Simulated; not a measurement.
## 1T-SrBrI monolayer in a perpendicular field

What dipole does a perpendicular field induce in the 1T-SrBrI monolayer, and does the gap follow? A positive field points along +c.

Program: an electronic-structure code. Level of theory: plane-wave DFT, r2SCAN-D4, built-in PAW, in the first sound run; inputs show where later runs differ. Results are calculated unless marked as measured.

This is a report of a sequence of runs, with most program output left out.

## 1. Set-up

The cell holds 3 atoms: 1 I, 1 Sr and 1 Br. Cell: a = 4.390 Å, b = 4.390 Å, c = 38.590 Å, α = 90.0°, β = 90.0°, γ = 120.0°. Vacuum lies along c.

## 2. Relaxation

The starting cell is a guess, so the in-plane lattice and the atoms are relaxed first, with the slab cut off from its images along the normal.

Input file input.yaml:

```yaml
crystal:
  lattice:
    - [4.390315, 0.0, 0.0]
    - [-2.1951575, 3.8021243206, 0.0]
    - [0.0, 0.0, 38.5904707205]
  atoms:
    - { symbol: I, position: [0.6666666667, 0.3333333333, 0.4508885141] }
    - { symbol: Sr, position: [0.0, 0.0, 0.5041143099] }
    - { symbol: Br, position: [0.3333333333, 0.6666666667, 0.5491114859] }
  periodic: [true, true, false]
kpoints:
  mp_grid: { grid: [12, 12, 1] }
hamiltonian:
  xc: r2scan
  dispersion: d4
scf:
  occupations: { method: fermi_dirac, width: 0.05 }
  convergence: { dr2_threshold: 1.0e-09 }
relax:
  f_tol: 0.004
  max_steps: 90
  cell: {}
output:
  write_potential: true
  write_density: true
  volumetric_format: npy
```

Launch:

```bash
$ dft run input.yaml --threads 4 --pin off --max-ram 6144MiB --backend cpu --events-out ev --progress --plain --runs-dir out
```

It took 2.4 min on 4 threads of Intel Xeon Platinum 8175M at 2.50GHz (Skylake/Cascade Lake), shared host; peak memory 2.4 GiB.

Step by step:

```tsv
step	energy less that of the first step (eV)	largest force component (eV/Å)	volume (Å³)
1	0.0000	0.3108	644.17
2	-0.0681	0.0964	669.95
3	-0.0938	0.1144	692.55
4	-0.1089	0.0424	721.44
5	-0.1093	0.0221	724.71
6	-0.1093	0.0065	725.07
7	-0.1093	0.0001	725.01
8*	-0.1113	0.0003	725.01
```

Relaxation steps marked * repeat the geometry before them on a plane-wave basis chosen anew for their cell, so energy and pressure can jump there.

The run keeps the 6 symmetry operations that it works with, so distortions that break them were not tested.

```tsv
cell as run	before	after	change
a (Å)	4.390	4.658	+6.1 %
b (Å)	4.390	4.658	+6.1 %
```

The atoms that moved most (Å, along periodic axes as changes of fractional coordinates times the final cell, across vacuum about the mean position):

```tsv
atom	dx	dy	dz	length
Br3	0.000	0.000	-0.217	0.217
I1	0.000	0.000	0.199	0.199
Sr2	0.000	0.000	0.018	0.018
```

The relaxed structure:

```cif
data_structure
_symmetry_space_group_name_H-M 'P 1'
_symmetry_Int_Tables_number 1
_cell_length_a 4.6576
_cell_length_b 4.6576
_cell_length_c 38.5905
_cell_angle_alpha 90.000
_cell_angle_beta 90.000
_cell_angle_gamma 120.000
_cell_volume 725.01
loop_
_atom_site_label
_atom_site_type_symbol
_atom_site_fract_x
_atom_site_fract_y
_atom_site_fract_z
_atom_site_occupancy
I1 I 0.66667 0.33333 0.45606 1
Sr2 Sr 0.00000 0.00000 0.50458 1
Br3 Br 0.33333 0.66667 0.54348 1
```

Numbers from this step:

| Item | Value |
| --- | --- |
| gap on the k-mesh | 5.005 eV |

The lattice constant a goes from 4.390 to 4.658 Å.

## 3. Single point, field 0

A sawtooth potential applies the field, turning back in the middle of the vacuum. With the dipole correction the typed value is the field outside the slab. The induced dipole is small, so the SCF threshold is tight.

The cell differs from the one that the last finished run ended in (c 38.590 → 21.374 Å).

Input file input.yaml:

```yaml
crystal:
  lattice:
    - [4.6576404237, 0.0, 0.0]
    - [-2.3288202118, 4.0336349286, 0.0]
    - [0.0, 0.0, 21.3736519986]
  atoms:
    - { symbol: I, position: [0.6666666667, 0.3333333333, 0.4210791867] }
    - { symbol: Sr, position: [0.0, 0.0, 0.5086810011] }
    - { symbol: Br, position: [0.3333333333, 0.6666666667, 0.5789208133] }
kpoints:
  mp_grid: { grid: [12, 12, 1] }
  band_path:
    path: [[0, 0, 0], [0.5, 0, 0], [0.33333333, 0.33333333, 0], [0, 0, 0]]
    npoints: 16
hamiltonian:
  xc: r2scan
  dispersion: d4
scf:
  occupations: { method: fermi_dirac, width: 0.02585 }
  convergence: { dr2_threshold: 1.0e-10 }
efield:
  axis: 3
  dipole_correction: true
  ramp_position: 0.97
  ramp_width: 0.06
  amplitude: 0
output:
  dos: { projected: true, e_range: [-6, 5] }
  bader: true
  write_potential: true
  write_density: true
  volumetric_format: npy
  elf: true
```

Run time: 25 s. Hardware: 4 threads; peak memory 1.5 GiB; 98 s of CPU time.

Numbers from this step:

- dipole along the normal: 0.03882 e·Å
- gap along the path: 5.005 eV
- smallest direct gap along the path: 5.211 eV
- step between the vacuum levels: -0.3739 eV
- ionisation energy, upper face: 6.997 eV
- electron affinity, upper face: 1.992 eV
- ionisation energy, lower face: 7.371 eV
- gap, the smaller of path and mesh: 5.005 eV

Running mean over a fixed 2.5 Å (it still follows the layers) of the planar mean; the ramp of the sawtooth is left out. Table of electron's electrostatic potential energy less the Fermi level by z:

```tsv
z (Å)	electron's electrostatic potential energy less the Fermi level (eV)
3.0	4.87
3.5	4.87
4.0	4.87
4.5	4.87
5.0	4.87
5.5	4.86
6.0	4.84
6.5	4.73
7.0	4.23
7.5	3.24
8.0	2.15
8.5	0.836
9.0	-0.497
9.5	-2.56
10.0	-4.57
10.5	-5.42
11.0	-6.14
11.5	-6.73
12.0	-5.29
12.5	-2.51
13.0	-0.631
13.5	1.30
14.0	3.26
14.5	4.23
15.0	4.44
15.5	4.48
16.0	4.49
16.5	4.49
17.0	4.49
17.5	4.49
18.0	4.49
```

The density of states has structure finer than the step of the table below, so its rows give means over 0.25 eV, whole bins alone (the curve runs from -6 to 3.32 eV). Peaks (eV: height): -4.430: 12.4, -4.290: 15.4, -4.100: 22.3, -3.960: 27.9, -3.380: 14.6, -2.940: 15.6, 3.020: 5.40.

The density of states by energy, zero at the Fermi level of the run, which the smearing sets inside the gap; means over each step:

energy (eV), density of states (states/eV a cell) and a bar:
```
    -5.00        0.0 
    -4.75        0.0 
    -4.50        5.7 ###############
    -4.25        4.5 ############
    -4.00       11.0 ##############################
    -3.75        0.0 
    -3.50        2.7 #######
    -3.25        4.3 ############
    -3.00        7.8 #####################
    -2.75        7.4 ####################
    -2.50        1.2 ###
    -2.25        0.0 
    -2.00        0.0 
    -1.75        0.0 
    -1.50        0.0 
    -1.25        0.0 
    -1.00        0.0 
    -0.75        0.0 
    -0.50        0.0 
    -0.25        0.0 
     0.00        0.0 
     0.25        0.0 
     0.50        0.0 
     0.75        0.0 
     1.00        0.0 
     1.25        0.0 
     1.50        0.0 
     1.75        0.0 
     2.00        0.0 
     2.25        0.0 
     2.50        0.8 ##
     2.75        2.5 #######
     3.00        3.6 ##########
```

Projected DOS per atom over height of the atomic layer and energy from the Fermi level. Layers: I Sr Br from below.

Ten even steps from '0' (0.0 states/eV) to '9' (8.5 states/eV), each cell a mean:
```
000
000
000
000
000
000
000
000
000
000
000
000
000
000
800
400
000
109
003
000
000
000
```
Columns: height of the atomic layer (Å) from 9 to 12.4 (not evenly spaced); rows upwards: energy from the Fermi level (eV) from -5.96 to 3.31.

Electronic bands along the path, in eV, zero at the Fermi level of the run, which the smearing sets inside the gap:

```tsv
point	band 14	band 15	band 16	band 17	band 18	band 19	band 20	band 21
Γ	-3.95	-2.90	-2.50	-2.50	2.71	3.40	3.40	3.65
halfway	-3.93	-3.21	-2.79	-2.69	2.81	3.72	4.04	4.05
M	-3.93	-3.42	-2.95	-2.84	2.50	4.34	4.56	4.89
halfway	-3.95	-3.38	-3.06	-2.94	2.90	4.08	4.33	5.10
K	-3.93	-3.33	-3.24	-2.98	3.60	3.69	4.00	5.04
halfway	-3.96	-3.27	-2.81	-2.80	3.09	3.46	3.96	4.42
Γ	-3.95	-2.90	-2.50	-2.50	2.71	3.40	3.40	3.65
```

Electrostatic potential energy in the ca plane at fractional y = 0.000, with atoms of Sr within 0.2 Å of it. With pseudopotentials it is smooth inside the atoms' cores, unlike the true potential.

Ten even steps from '0' (-30 eV) to '9' (3 eV), each cell a mean:
```
99999999999999987400001688999999999999999999
99999999999999998630004789999999999999999999
99999999999999998765557889999999999999999999
99999999999999999888788899999999999999999999
99999999999999888998889999999999999999999999
99999999999999888999999999999999999999999999
99999999999999888999999999999999999999999999
99999999999999999888888999999999999999999999
99999999999999998877678899999999999999999999
99999999999999998752236789999999999999999999
99999999999999987510002688999999999999999999
99999999999999987400001578999999999999999999
```
Columns run along c (16.0 Å, from fractional 0.17 to 0.92 of the cell; values clipped at the 3rd and 97th percentile), rows up along a (4.7 Å). Atoms in or near the plane, at fractional coordinates: Sr at (0.51, 0.00).

ELF in the ca plane at fractional y = 0.000, with atoms of Sr within 0.2 Å of it. It is the smooth field of the valence electrons, not physical close to the nuclei.

Ten even steps from '0' (0.00) to '9' (0.85), each cell a mean:
```
00000000000000000796489500000000000000000000
00000000000000100389997100000000000000000000
00000000000124442025641012210000000000000000
00000000002467886300001466531000000000000000
00000000013578888730015787653100000000000000
00000000024688998841037888753100000000000000
00000000014678998741026888753100000000000000
00000000012568888520003677642100000000000000
00000000001246664102210134321000000000000000
00000000000012220169984001000000000000000000
00000000000000000599899300000000000000000000
00000000000000001894179600000000000000000000
```
Columns run along c (16.0 Å, from fractional 0.17 to 0.92 of the cell), rows up along a (4.7 Å). Atoms in or near the plane, at fractional coordinates: Sr at (0.51, 0.00).

Valence density in the ca plane at fractional y = 0.000, with atoms of Sr within 0.2 Å of it. It is the smooth field of the valence electrons, not physical close to the nuclei.

Ten steps, logarithmic in the rise over the least value, from '0' (0.0 e/Å³) to '9' (2.5 e/Å³), each cell a mean:
```
00000000000000000001136999984100000000000000
00000000000000000011124799863110000000000000
00000000000000000122223456532211000000000000
00000000000000001233333223233322100000000000
00000000000000001234443222234432100000000000
00000000000000012344543322234443200000000000
00000000000000001344443222234433100000000000
00000000000000001234443222233332100000000000
00000000000000001123333344332221000000000000
00000000000000000112224678753110000000000000
00000000000000000001125899974100000000000000
00000000000000000000136999985200000000000000
```
Columns run along c (16.0 Å, from fractional 0.09 to 0.84 of the cell), rows up along a (4.7 Å). Atoms in or near the plane, at fractional coordinates: Sr at (0.51, 0.00).

The gap is 5.00 eV, with the valence edge 7.00 eV and the conduction edge 1.99 eV under the upper vacuum level. Spin-orbit coupling, left out in this run, matters for the bands of elements this heavy.

## 4. Single point, field 0.1 V/Å

input.yaml: that of step 3 with these lines changed.

```diff
@@ -25,6 +25,4 @@
   ramp_width: 0.06
-  amplitude: 0
+  amplitude: 0.1
 output:
-  dos: { projected: true, e_range: [-6, 5] }
-  bader: true
   write_potential: true
@@ -32,2 +30 @@
   volumetric_format: npy
-  elf: true
```

Wall time 19 s (4 threads); peak memory 1.5 GiB; 72 s of CPU time.

The dipole is 0.0850 e·Å, 0.0462 e·Å from its value without field, and the gap 5.041 eV.

## 5. Single point, field -0.1 V/Å

input.yaml: that of step 4 with these lines changed.

```diff
@@ -25,3 +25,3 @@
   ramp_width: 0.06
-  amplitude: 0.1
+  amplitude: -0.1
 output:
```

Run time: 19 s. Hardware: 4 threads; peak memory 1.5 GiB.

The dipole is -0.00733 e·Å, -0.0462 e·Å from its value without field, and the gap 4.968 eV.

## 6. Single point, field 0.2 V/Å

input.yaml: that of step 5 with these lines changed.

```diff
@@ -25,3 +25,3 @@
   ramp_width: 0.06
-  amplitude: -0.1
+  amplitude: 0.2
 output:
```

It took 19 s on 4 threads; peak memory 1.5 GiB; 73 s of CPU time.

The dipole is 0.131 e·Å, 0.0923 e·Å from its value without field, and the gap 5.076 eV.

## 7. Atoms held, field -0.2 V/Å

input.yaml: that of step 6 with these lines changed.

```diff
@@ -25,3 +25,3 @@
   ramp_width: 0.06
-  amplitude: 0.2
+  amplitude: -0.2
 output:
```

The job ended after 19 s (4 threads; peak memory 1.5 GiB).

The dipole is -0.0535 e·Å, -0.0923 e·Å from its value without field, and the gap 4.930 eV.

## 8. Atoms held, field 0.35 V/Å

input.yaml: that of step 7 with these lines changed.

```diff
@@ -25,4 +25,6 @@
   ramp_width: 0.06
-  amplitude: -0.2
+  amplitude: 0.35
 output:
+  dos: { projected: true, e_range: [-6, 5] }
+  bader: true
   write_potential: true
@@ -30 +32,2 @@
   volumetric_format: npy
+  elf: true
```

Wall time 26 s (4 threads); peak memory 1.5 GiB; 1.7 min of CPU time.

The dipole is 0.200 e·Å, 0.162 e·Å from its value without field, and the gap 5.125 eV.

## 9. Response, atoms held

This step: plane-wave DFT, r2SCAN-D4, built-in PAW; response to a field along the normal, atoms held.

The dipoles give the slope, and the difference of two potentials shows where the field is screened.

Numbers from this step:

```yaml
equivalent_conductor_thickness_p_eps_0ae: 4.445 Å
distance_between_the_outer_atoms: 3.374 Å
```

Dipole of the cell against applied field:

```tsv
applied field (V/Å)	dipole of the cell (e·Å)
-0.200	-0.0535
-0.100	-0.00733
0.000	0.0388
0.100	0.0850
0.200	0.131
0.350	0.200
```

Local field over the applied field, running mean. From the potentials at -0.1 and 0.1 V/Å; running mean over 2.5 Å. Table of local field over applied field by z:

```tsv
z (Å)	local field over applied field
4.01	1.000
4.41	0.999
4.68	0.999
5.08	0.996
5.48	0.990
5.88	0.976
6.14	0.957
6.55	0.906
6.95	0.820
7.21	0.746
7.61	0.620
8.02	0.488
8.28	0.406
8.68	0.301
9.08	0.236
9.48	0.220
9.75	0.228
10.15	0.249
10.55	0.270
10.82	0.280
11.22	0.291
11.62	0.297
11.89	0.304
12.29	0.338
12.69	0.409
13.09	0.510
13.36	0.586
13.76	0.702
14.16	0.811
14.43	0.873
14.83	0.938
15.23	0.974
15.50	0.986
15.90	0.995
16.30	0.998
16.70	0.999
16.97	1.000
17.37	1.000
```

Electrons, planar mean, per unit field. The induced electron density by z:

```tsv
z (Å)	induced electron density (e/Å³ per V/Å)
4.01	8.2e-7
4.41	2.3e-6
4.68	4.7e-6
5.08	1.3e-5
5.48	3.7e-5
5.88	1.0e-4
6.14	1.9e-4
6.55	4.8e-4
6.95	0.00108
7.21	0.00172
7.61	0.00286
8.02	0.00319
8.28	0.00226
8.68	0.00130
9.08	1.7e-4
9.48	-3.7e-4
9.75	-8.2e-4
10.15	-0.00140
10.55	-6.6e-4
10.82	2.3e-5
11.22	8.3e-4
11.62	7.0e-4
11.89	1.4e-4
12.29	-3.7e-4
12.69	-0.00112
13.09	-0.00264
13.36	-0.00306
13.76	-0.00226
14.16	-0.00119
14.43	-7.0e-4
14.83	-2.9e-4
15.23	-1.1e-4
15.50	-5.6e-5
15.90	-2.0e-5
16.30	-7.0e-6
16.70	-2.4e-6
16.97	-1.2e-6
17.37	-3.9e-7
```

The smaller of the gaps on the path and on the k-mesh, counted as 0 under 0.03 eV; in a wide-gap layer a fall can come from a state in the tilted vacuum. The gap by applied field:

```tsv
applied field (V/Å)	gap (eV)
-0.200	4.93
-0.100	4.97
0.000	5.00
0.100	5.04
0.200	5.08
0.350	5.13
```

By hand: between -0.1 and 0.1 V/Å the dipole changes by 0.09230 e·Å, a slope of 0.4615 e·Å²/V. A perfect conductor of thickness t has p = ε₀AEt, so t = 180.95 × 0.4615 / 18.787 = 4.45 Å (e/ε₀ = 180.95 V·Å, A in Å²).

The induced dipole is that of a conductor 4.45 Å thick.

## 10. Relaxing in the field, field 0.1 V/Å

This step: plane-wave DFT, r2SCAN-D4, built-in PAW.

Now the atoms may follow the field. A weak field makes forces of meV/Å to tens of meV/Å, so the force tolerance is set well below the usual one.

input.yaml, the sections that differ from step 8:

```yaml
kpoints:
  mp_grid: { grid: [12, 12, 1] }
efield:
  axis: 3
  dipole_correction: true
  ramp_position: 0.97
  ramp_width: 0.06
  amplitude: 0.1
relax:
  f_tol: 0.001
  max_steps: 60
output:
  write_potential: true
  write_density: true
  volumetric_format: npy
# crystal, hamiltonian, scf: as in step 8
```

It took 36 s on 4 threads; peak memory 1.6 GiB; 2.3 min of CPU time.

Step by step:

```tsv
step	energy less that of the first step (eV)	largest force component (eV/Å)
1	0.0000	0.0586
2	-0.0003	0.0086
3	-0.0003	0.0002
```

Forces are held to the 6 operations that the run works with; a distortion that breaks them can't arise in this run.

Final coordinates:

```
I Sr Br
1.0
     4.65764    0.00000    0.00000
    -2.32882    4.03363    0.00000
     0.00000    0.00000   21.37365
I Sr Br
1 1 1
Cartesian
  2.3288 1.3445 8.9981
  0.0000 0.0000 10.8791
  0.0000 2.6891 12.3689
```

Numbers from this step:

| Property | Result |
| --- | --- |
| gap on the k-mesh | 5.021 eV |
| dipole along the normal | 0.09094 e·Å |

The relaxation took 3 steps and lowered the energy by 3.0e-4 eV; the largest force on the free atoms ends at 1.6e-4 eV/Å.

The dipole is 0.0909 e·Å, 0.0521 e·Å from its value without field, and the gap on the mesh 5.021 eV.

## 11. Relaxing in the field, field -0.1 V/Å

The opposite sign, again from the field-free geometry; the difference of the two cancels what relaxes without a field.

input.yaml: that of step 10 with these lines changed.

```diff
@@ -22,3 +22,3 @@
   ramp_width: 0.06
-  amplitude: 0.1
+  amplitude: -0.1
 relax:
```

The job ended after 36 s (4 threads; peak memory 1.6 GiB; 2.3 min of CPU time).

Step by step:

```tsv
step	energy less that of the first step (eV)	largest force component (eV/Å)
1	0.0000	0.0588
2	-0.0003	0.0087
3	-0.0003	0.0001
```

Forces are held to the 6 operations that the run works with; a distortion that breaks them can't arise in this run.

Final coordinates:

```xyz
3
Lattice="4.6576 0.0000 0.0000 -2.3288 4.0336 0.0000 0.0000 0.0000 21.3737" Properties=species:S:1:pos:R:3
I     2.3288    1.3445    9.0017
Sr    0.0000    0.0000   10.8656
Br    0.0000    2.6891   12.3787
```

Numbers from this step:

```
gap on the k-mesh       : 4.990 eV
dipole along the normal : -0.01337 e·Å
```

The relaxation took 3 steps and lowered the energy by 3.0e-4 eV; the largest force on the free atoms ends at 1.2e-4 eV/Å.

The dipole is -0.0134 e·Å, -0.0522 e·Å from its value without field, and the gap on the mesh 4.990 eV.

[end of part 1 of 2]

[Logs are printed without paths, hosts, clocks, repeated set-up lines and the standing remarks that a program may print on its own settings, such as how far it seeks lower states.]

[Hosts, paths, dates, database ids (printed as entryN), source tags and the programs' standing remarks are cut or masked in the printed files.]

[Maps of the electrostatic potential energy from the program leave out the sawtooth potential of an applied field or a dipole correction, so their vacuum need not be flat; planar profiles and work functions include it.]

[The density of states shown here was stored with 400 of the rows of the run's finer table, so its peaks can read low, often by over a quarter, or be missed, and its means over a window can be off by a tenth or more.]
